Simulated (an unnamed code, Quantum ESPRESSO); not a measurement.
# Ni: work function by face, part 4 of 7

Which face of Ni holds its electrons most tightly, and does packing explain the order?

Quantum ESPRESSO 7.5; plane-wave DFT, PBE, GBRV ultrasoft pseudopotentials; geometry and cross-check by the unnamed code with PAW datasets.

So far. Step 6 (Potential by pp.x of (111)): On (111) the work function under PBEsol lies +0.13 eV from PBE's. Step 7 (Geometry from the unnamed code of (100)): The relaxation lowers the energy by 4 meV an atom. Held were the atoms numbered 3; the forces quoted are those on the free ones.

### 8. Ground state of (100), PBE

Level of this step: plane-wave DFT, PBE, GBRV ultrasoft pseudopotentials (Quantum ESPRESSO 7.5).

Input file 100.pbe.in:

```
&control
  prefix = '100.pbe'
  outdir = './out'
  pseudo_dir = './pseudo'
  calculation = 'scf'
  tprnfor = .true.
/
&system
  ibrav = 0
  nat = 5
  ntyp = 1
  ecutwfc = 40
  ecutrho = 200
  occupations = 'smearing'
  smearing = 'mv'
  degauss = 0.02
  nspin = 2
  starting_magnetization(1) = 0.12
/
&electrons
  conv_thr = 1e-07
  mixing_beta = 0.4
  electron_maxstep = 120
  mixing_mode = 'local-TF'
/
ATOMIC_SPECIES
  Ni  58.6934  ni_pbe_v1.4.uspp.F.UPF
CELL_PARAMETERS angstrom
  2.48901586980000 0.00000000000000 0.00000000000000
  0.00000000000000 2.48901586980000 0.00000000000000
  0.00000000000000 0.00000000000000 23.04000000000000
ATOMIC_POSITIONS crystal
  Ni  0.000000000000 0.000000000000 0.349334734192
  Ni  0.500000000000 0.500000000000 0.422987840694
  Ni  0.000000000000 0.000000000000 0.500000000000
  Ni  0.500000000000 0.500000000000 0.577012062253
  Ni  0.000000000000 0.000000000000 0.650665090509
K_POINTS automatic
  12 12 1 0 0 0
```

Command:

```sh
$ OMP_NUM_THREADS=1 mpirun -n 8 pw.x -nk 8 -in 100.pbe.in > 100.pbe.out
```

Output:

```text
[banner, memory and clock lines left out]
Program PWSCF v.7.5 starts
[citation notice left out]

[...]
Message from routine setup:
[...]
bravais-lattice index     =            0
     lattice parameter (alat)  =       4.7036  a.u.
     unit-cell volume          =     963.2398 (a.u.)^3
     number of atoms/cell      =            5
     number of atomic types    =            1
     number of electrons       =        90.00
     number of Kohn-Sham states=           54
     kinetic-energy cutoff     =      40.0000  Ry
     charge density cutoff     =     200.0000  Ry
     scf convergence threshold =      1.0E-07
     mixing beta               =       0.4000
     number of iterations used =            8  local-TF  mixing
     Exchange-correlation=  SLA  PW   PBX  PBC
                           (   1   4   3   4   0   0   0)

[...]
PseudoPot. # 1 for Ni read from file:
     ./pseudo/ni_pbe_v1.4.uspp.F.UPF
     Pseudo is Ultrasoft + core correction, Zval = 18.0
     Generated by new atomic code, or converted to UPF format
     Using radial grid of  865 points,  6 beta functions with:
                l(1) =   0
                l(2) =   0
                l(3) =   1
                l(4) =   1
                l(5) =   2
                l(6) =   2
     Q(r) pseudized with 10 coefficients,  rinner =    0.980   0.980   0.980
                                                       0.980   0.980

     atomic species   valence    mass     pseudopotential
     Ni               18.00    58.69340     Ni( 1.00)

     Starting magnetic structure
     atomic species   magnetization
     Ni              0.120

     16 Sym. Ops., with inversion, found

[...]
number of k points=    28  Marzari-Vanderbilt smearing, width (Ry)=  0.0200
[...]
Dense  grid:    46047 G-vectors     FFT dimensions: (  24,  24, 200)

     Smooth grid:    32987 G-vectors     FFT dimensions: (  20,  20, 180)

     Check: negative core charge=   -0.000015
     Generating pointlists ...
     new r_m :   0.4052 (alat units)  1.9058 (a.u.) for type    1

     Initial potential from superposition of free atoms

     starting charge      80.0000, renormalised to      90.0000

     negative rho (up, down):  1.336E-03 1.050E-03
     Starting wfcs are   65 randomized atomic wfcs

     Self-consistent Calculation

     iteration #  1     ecut=    40.00 Ry     beta= 0.40
     Davidson diagonalization with overlap
     ethr =  1.00E-02,  avg # of iterations = 10.1

     negative rho (up, down):  2.219E-01 2.384E-01

     total energy              =   -1663.62836284 Ry
     estimated scf accuracy    <    1414.71049601 Ry

     total magnetization       =     1.01 Bohr mag/cell
     absolute magnetization    =     1.03 Bohr mag/cell

     iteration #  2     ecut=    40.00 Ry     beta= 0.40
[...]
negative rho (up, down):  1.073E-01 1.157E-01

[...]
total energy              =   -1715.60939327 Ry
     estimated scf accuracy    <      14.31550188 Ry

     total magnetization       =     5.76 Bohr mag/cell
     absolute magnetization    =     6.09 Bohr mag/cell

     iteration #  3     ecut=    40.00 Ry     beta= 0.40
[...]
negative rho (up, down):  2.377E-02 2.605E-02

[...]
total energy              =   -1716.53804314 Ry
     estimated scf accuracy    <       2.21330351 Ry

     total magnetization       =     4.23 Bohr mag/cell
     absolute magnetization    =     4.78 Bohr mag/cell

     iteration #  4     ecut=    40.00 Ry     beta= 0.40
[...]
negative rho (up, down):  1.326E-02 1.464E-02

[...]
total energy              =   -1716.71608874 Ry
     estimated scf accuracy    <       5.53464595 Ry

     total magnetization       =     3.82 Bohr mag/cell
     absolute magnetization    =     4.41 Bohr mag/cell

     iteration #  5     ecut=    40.00 Ry     beta= 0.40
[...]
negative rho (up, down):  8.683E-04 9.844E-04

[...]
total energy              =   -1716.65167963 Ry
     estimated scf accuracy    <       1.90568545 Ry

     total magnetization       =     3.62 Bohr mag/cell
     absolute magnetization    =     4.20 Bohr mag/cell

     iteration #  6     ecut=    40.00 Ry     beta= 0.40
[...]
negative rho (up, down):  2.092E-03 2.051E-03

[...]
total energy              =   -1716.56513814 Ry
     estimated scf accuracy    <       1.19792931 Ry

     total magnetization       =     3.62 Bohr mag/cell
     absolute magnetization    =     4.17 Bohr mag/cell

[...]
iteration # 23     ecut=    40.00 Ry     beta= 0.40
[...]
negative rho (up, down):  2.760E-04 3.402E-04

[...]
total energy              =   -1716.26011690 Ry
     estimated scf accuracy    <       0.00000019 Ry

     total magnetization       =     3.59 Bohr mag/cell
     absolute magnetization    =     4.13 Bohr mag/cell

     iteration # 24     ecut=    40.00 Ry     beta= 0.40
[...]
negative rho (up, down):  2.928E-04 3.604E-04

[...]
total energy              =   -1716.26011658 Ry
     estimated scf accuracy    <       0.00000057 Ry

     total magnetization       =     3.59 Bohr mag/cell
     absolute magnetization    =     4.13 Bohr mag/cell

     iteration # 25     ecut=    40.00 Ry     beta= 0.40
[...]
negative rho (up, down):  2.850E-04 3.546E-04

[...]
total energy              =   -1716.26011706 Ry
     estimated scf accuracy    <       0.00000024 Ry

     total magnetization       =     3.59 Bohr mag/cell
     absolute magnetization    =     4.13 Bohr mag/cell

     iteration # 26     ecut=    40.00 Ry     beta= 0.40
[...]
negative rho (up, down):  2.781E-04 3.485E-04

     Magnetic moment per site  (integrated on atomic sphere of radius R)
     atom   1 (R=0.405)  charge= 16.5263  magn=  0.8141
     atom   2 (R=0.405)  charge= 16.6066  magn=  0.7388
     atom   3 (R=0.405)  charge= 16.5937  magn=  0.7218
     atom   4 (R=0.405)  charge= 16.6066  magn=  0.7388
     atom   5 (R=0.405)  charge= 16.5263  magn=  0.8141

[...]
End of self-consistent calculation

 ------ SPIN UP ------------

          k = 0.0000 0.0000 0.0000 (  4139 PWs)   bands (ev):

  -100.0056-100.0035 -99.9017 -99.6475 -99.6469 -60.4356 -60.3997 -60.3232
   -60.3232 -60.3167 -60.3167 -60.2708 -60.2032 -60.2032 -60.0380 -60.0380
   -60.0374 -60.0374 -59.8973 -59.8966  -4.8723  -3.7085  -1.9752  -0.8342
    -0.7956  -0.3090   0.0070   0.5794   1.0757   1.3005   1.4513   1.4513
     1.7909   1.7909   1.9768   2.2582   2.4221   2.4221   2.4364   2.5076
     2.5663   2.6222   2.9374   2.9663   2.9663   3.1102   3.1852   3.2434
     3.2434   4.4156   5.7368   8.2507   8.7463   9.4489

          k = 0.0000 0.0833 0.0000 (  4135 PWs)   bands (ev):

  -100.0047-100.0027 -99.9010 -99.6468 -99.6462 -60.4334 -60.4003 -60.3303
   -60.3276 -60.3220 -60.3159 -60.2687 -60.2102 -60.2030 -60.0452 -60.0446
   -60.0375 -60.0369 -59.8966 -59.8960  -4.6940  -3.5410  -1.8299  -0.7134
    -0.6952  -0.2517   0.0546   0.6059   1.0820   1.3433   1.4338   1.4753
     1.6363   1.7785   1.9979   2.1471   2.3042   2.3118   2.4459   2.4630
     2.6761   2.7444   2.7978   2.8385   3.0451   3.0557   3.1629   3.1713
     3.2582   4.7845   6.1566   8.4196   8.9295   9.6135

[...]
the Fermi energy is     3.8527 ev

!    total energy              =   -1716.26011732 Ry
     estimated scf accuracy    <          7.1E-09 Ry
     smearing contrib. (-TS)   =       0.00140439 Ry
     internal energy E=F+TS    =   -1716.26152171 Ry

     The total energy is F=E-TS. E is the sum of the following terms:
     one-electron contribution =  -14088.41085935 Ry
     hartree contribution      =    7056.23054040 Ry
     xc contribution           =    -177.68673146 Ry
     ewald contribution        =    5493.60552870 Ry

     total magnetization       =     3.59 Bohr mag/cell
     absolute magnetization    =     4.13 Bohr mag/cell

     convergence has been achieved in  26 iterations

     negative rho (up, down):  2.781E-04 3.485E-04

     Forces acting on atoms (cartesian axes, Ry/au):

     atom    1 type  1   force =     0.00000000    0.00000000    0.00150453
     atom    2 type  1   force =     0.00000000    0.00000000   -0.00078747
     atom    3 type  1   force =     0.00000000    0.00000000    0.00000000
     atom    4 type  1   force =     0.00000000    0.00000000    0.00078747
     atom    5 type  1   force =     0.00000000    0.00000000   -0.00150453

     Total force =     0.002402     Total SCF correction =     0.000290
     SCF correction compared to forces is large: reduce conv_thr to get better values

[...]
```

Numbers from this step:

- free energy: -23350.9085 eV
- Fermi energy: 3.853 eV
- magnetization: 3.59 μB
- absolute magnetization: 4.13 μB
- site moments: 0.8141, 0.7388, 0.7218, 0.7388, 0.8141 μB

### 9. Electrostatic potential of (100)

Input file 100.pbe.pot.in:

```
&inputpp
  prefix = '100.pbe'
  outdir = './out'
  filplot = '100.pbe.pot.dat'
  plot_num = 11
/
```

Command:

```sh
$ OMP_NUM_THREADS=1 mpirun -n 8 pp.x -in 100.pbe.pot.in > 100.pbe.pot.out
```

Output:

```text
[banner, memory and clock lines left out]
Program POST-PROC v.7.5 starts
[citation notice left out]

[...]
./out/100.pbe.save/

[...]
negative rho (up, down):  2.781E-04 3.485E-04

     Calling punch_plot, plot_num =  11
     Writing data to file  100.pbe.pot.dat
     Message from routine chdens:
     namelist plot not found or invalid, exiting
```

This step gave:

```
work function of the upper face                                       : 4.902 eV
slope of the potential above                                          : 1.66e-4 eV/Å
upper vacuum line continued to the top atoms, over the Fermi level    : 4.902 eV
work function of the lower face                                       : 4.902 eV
slope of the potential below                                          : -3.91e-4 eV/Å
lower vacuum line continued to the bottom atoms, over the Fermi level : 4.900 eV
```

Electrostatic potential energy of an electron; zero at the Fermi level. The potential energy, planar mean by z:

z (Å), potential energy, planar mean (eV) and a bar from the least value:
```
      0.0        4.9 ##############################
      0.5        4.9 ##############################
      1.0        4.9 ##############################
      1.5        4.9 ##############################
      2.0        4.9 ##############################
      2.5        4.9 ##############################
      3.0        4.9 ##############################
      3.5        4.9 ##############################
      4.0        4.9 ##############################
      4.5        4.9 ##############################
      5.0        4.9 ##############################
      5.5        4.8 ##############################
      6.0        4.7 ##############################
      6.5        4.1 #############################
      7.0        2.2 ###########################
      7.5       -6.0 ##################
      8.0      -21.0 
      8.5       -9.8 #############
      9.0       -3.3 #####################
      9.5      -17.1 #####
     10.0      -16.8 #####
     10.5       -2.7 #####################
     11.0       -7.6 ################
     11.5      -21.3 
     12.0       -8.9 ##############
     12.5       -2.5 ######################
     13.0      -15.5 #######
     13.5      -18.3 ###
     14.0       -3.8 ####################
     14.5       -8.5 ###############
     15.0      -21.2 
     15.5       -7.4 ################
     16.0        1.9 ###########################
     16.5        4.1 #############################
     17.0        4.7 ##############################
     17.5        4.8 ##############################
     18.0        4.9 ##############################
     18.5        4.9 ##############################
     19.0        4.9 ##############################
     19.5        4.9 ##############################
     20.0        4.9 ##############################
     20.5        4.9 ##############################
     21.0        4.9 ##############################
     21.5        4.9 ##############################
     22.0        4.9 ##############################
     22.5        4.9 ##############################
```

### 10. Ground state of (100), PBEsol

Level of this step: plane-wave DFT, PBEsol, GBRV ultrasoft pseudopotentials (Quantum ESPRESSO 7.5).

100.pbesol.in, as its differences from the input of step 8:

```diff
@@ -1,3 +1,3 @@
 &control
-  prefix = '100.pbe'
+  prefix = '100.pbesol'
   outdir = './out'
@@ -26,3 +26,3 @@
 ATOMIC_SPECIES
-  Ni  58.6934  ni_pbe_v1.4.uspp.F.UPF
+  Ni  58.6934  ni_pbesol_v1.4.uspp.F.UPF
 CELL_PARAMETERS angstrom
```

Command:

```sh
$ OMP_NUM_THREADS=1 mpirun -n 8 pw.x -nk 8 -in 100.pbesol.in > 100.pbesol.out
```

Output:

```text
[banner, memory and clock lines left out]
Program PWSCF v.7.5 starts
[...]
Message from routine setup:
[...]
number of electrons       =        90.00
     number of Kohn-Sham states=           54
     kinetic-energy cutoff     =      40.0000  Ry
     charge density cutoff     =     200.0000  Ry
[...]
number of k points=    28  Marzari-Vanderbilt smearing, width (Ry)=  0.0200
[...]
Dense  grid:    46047 G-vectors     FFT dimensions: (  24,  24, 200)
[...]
negative rho (up, down):  1.333E-03 1.048E-03
     Starting wfcs are   65 randomized atomic wfcs
[...]
negative rho (up, down):  2.214E-01 2.371E-01
[...]
estimated scf accuracy    <    1407.75526024 Ry
     total magnetization       =     1.04 Bohr mag/cell
     absolute magnetization    =     1.06 Bohr mag/cell
[...]
negative rho (up, down):  1.072E-01 1.151E-01
[...]
estimated scf accuracy    <      14.68301033 Ry
     total magnetization       =     5.83 Bohr mag/cell
     absolute magnetization    =     6.15 Bohr mag/cell
[...]
negative rho (up, down):  2.297E-02 2.498E-02
[...]
estimated scf accuracy    <       2.25238471 Ry
     total magnetization       =     4.35 Bohr mag/cell
     absolute magnetization    =     4.89 Bohr mag/cell
[...]
negative rho (up, down):  1.348E-02 1.473E-02
[...]
estimated scf accuracy    <       5.17072034 Ry
     total magnetization       =     3.82 Bohr mag/cell
     absolute magnetization    =     4.39 Bohr mag/cell
[...]
negative rho (up, down):  8.745E-04 9.739E-04
[...]
estimated scf accuracy    <       1.88870665 Ry
     total magnetization       =     3.67 Bohr mag/cell
     absolute magnetization    =     4.22 Bohr mag/cell
[...]
negative rho (up, down):  1.697E-03 1.674E-03
[...]
estimated scf accuracy    <       1.20086615 Ry
     total magnetization       =     3.67 Bohr mag/cell
     absolute magnetization    =     4.20 Bohr mag/cell
[...]
negative rho (up, down):  1.182E-03 1.133E-03
[...]
estimated scf accuracy    <       0.57839964 Ry
     total magnetization       =     3.56 Bohr mag/cell
     absolute magnetization    =     4.05 Bohr mag/cell
[...]
estimated scf accuracy    <       0.75958274 Ry
     total magnetization       =     3.23 Bohr mag/cell
     absolute magnetization    =     3.71 Bohr mag/cell
[...]
negative rho (up, down):  1.544E-05 1.559E-05
[...]
estimated scf accuracy    <       0.35862129 Ry
     total magnetization       =     3.34 Bohr mag/cell
     absolute magnetization    =     3.79 Bohr mag/cell
[...]
negative rho (up, down):  8.366E-02 8.628E-02
[...]
estimated scf accuracy    <       0.37598011 Ry
     total magnetization       =     3.29 Bohr mag/cell
     absolute magnetization    =     3.73 Bohr mag/cell
[...]
negative rho (up, down):  5.924E-02 5.607E-02
[...]
estimated scf accuracy    <       0.51878699 Ry
     total magnetization       =     4.23 Bohr mag/cell
     absolute magnetization    =     4.77 Bohr mag/cell
[...]
negative rho (up, down):  9.971E-02 9.539E-02
[...]
estimated scf accuracy    <       0.22664722 Ry
     total magnetization       =     3.92 Bohr mag/cell
     absolute magnetization    =     4.54 Bohr mag/cell
[...]
negative rho (up, down):  1.402E-02 1.261E-02
[...]
estimated scf accuracy    <       0.25073469 Ry
     total magnetization       =     3.84 Bohr mag/cell
     absolute magnetization    =     4.48 Bohr mag/cell
[...]
negative rho (up, down):  2.352E-02 2.261E-02
[...]
estimated scf accuracy    <       0.09928640 Ry
     total magnetization       =     3.63 Bohr mag/cell
     absolute magnetization    =     4.21 Bohr mag/cell
[...]
negative rho (up, down):  1.893E-02 1.853E-02
[...]
estimated scf accuracy    <       0.04153364 Ry
     total magnetization       =     3.59 Bohr mag/cell
     absolute magnetization    =     4.14 Bohr mag/cell
[...]
negative rho (up, down):  9.356E-03 9.187E-03
[...]
estimated scf accuracy    <       0.01532650 Ry
     total magnetization       =     3.58 Bohr mag/cell
     absolute magnetization    =     4.10 Bohr mag/cell
[...]
negative rho (up, down):  5.388E-03 5.507E-03
[...]
estimated scf accuracy    <       0.00152655 Ry
     total magnetization       =     3.59 Bohr mag/cell
     absolute magnetization    =     4.09 Bohr mag/cell
[...]
negative rho (up, down):  1.644E-03 1.581E-03
[...]
estimated scf accuracy    <       0.00019012 Ry
     total magnetization       =     3.62 Bohr mag/cell
     absolute magnetization    =     4.11 Bohr mag/cell
[...]
negative rho (up, down):  2.043E-03 1.952E-03
[...]
estimated scf accuracy    <       0.00009743 Ry
     total magnetization       =     3.61 Bohr mag/cell
     absolute magnetization    =     4.12 Bohr mag/cell
[...]
negative rho (up, down):  1.053E-03 1.023E-03
[...]
estimated scf accuracy    <       0.00001522 Ry
     total magnetization       =     3.61 Bohr mag/cell
     absolute magnetization    =     4.12 Bohr mag/cell
[...]
negative rho (up, down):  7.009E-04 7.033E-04
[...]
estimated scf accuracy    <       0.00000923 Ry
     total magnetization       =     3.62 Bohr mag/cell
     absolute magnetization    =     4.12 Bohr mag/cell
[...]
negative rho (up, down):  4.060E-04 4.492E-04
[...]
estimated scf accuracy    <       0.00000123 Ry
     total magnetization       =     3.62 Bohr mag/cell
     absolute magnetization    =     4.13 Bohr mag/cell
[...]
negative rho (up, down):  3.186E-04 3.751E-04
[...]
estimated scf accuracy    <       0.00000047 Ry
     total magnetization       =     3.62 Bohr mag/cell
     absolute magnetization    =     4.13 Bohr mag/cell
[...]
negative rho (up, down):  2.891E-04 3.449E-04
[...]
estimated scf accuracy    <       0.00000046 Ry
     total magnetization       =     3.62 Bohr mag/cell
     absolute magnetization    =     4.13 Bohr mag/cell
[...]
negative rho (up, down):  2.803E-04 3.389E-04
[...]
the Fermi energy is     3.7153 ev
!    total energy              =   -1715.27139506 Ry
     estimated scf accuracy    <       0.00000010 Ry
     smearing contrib. (-TS)   =       0.00129687 Ry
     internal energy E=F+TS    =   -1715.27269192 Ry
[...]
one-electron contribution =  -14088.51850171 Ry
     hartree contribution      =    7055.39556878 Ry
     xc contribution           =    -175.75528770 Ry
     ewald contribution        =    5493.60552870 Ry
     total magnetization       =     3.62 Bohr mag/cell
     absolute magnetization    =     4.13 Bohr mag/cell
     convergence has been achieved in  25 iterations
     negative rho (up, down):  2.803E-04 3.389E-04
[...]
Total force =     0.023229     Total SCF correction =     0.003009
[...]
```

This step gave:

```
free energy   : -23337.4562 eV
Fermi energy  : 3.715 eV
magnetization : 3.62 μB
site moments  : 0.817, 0.7409, 0.7245, 0.7409, 0.817 μB
```

### 11. Electrostatic potential of (100)

Input file 100.pbesol.pot.in:

```
&inputpp
  prefix = '100.pbesol'
  outdir = './out'
  filplot = '100.pbesol.pot.dat'
  plot_num = 11
/
```

Command:

```sh
$ OMP_NUM_THREADS=1 mpirun -n 8 pp.x -in 100.pbesol.pot.in > 100.pbesol.pot.out
```

This step gave:

- work function of the upper face: 5.011 eV
- slope of the potential above: 1.46e-4 eV/Å
- upper vacuum line continued to the top atoms, over the Fermi level: 5.011 eV
- work function of the lower face: 5.011 eV
- slope of the potential below: -3.77e-4 eV/Å
- lower vacuum line continued to the bottom atoms, over the Fermi level: 5.009 eV

On (100) the work function under PBEsol lies +0.11 eV from PBE's.

[end of part 4 of 7]

[Logs are printed without paths, hosts, clocks, repeated set-up lines and the standing remarks that a program may print on its own settings, such as how far it seeks lower states.]

[Hosts, paths, dates, database ids (printed as entryN), source tags and the programs' standing remarks are cut or masked in the printed files.]

[Maps of the electrostatic potential energy from the unnamed code leave out the sawtooth potential of an applied field or a dipole correction, so their vacuum need not be flat; planar profiles and work functions include it.]
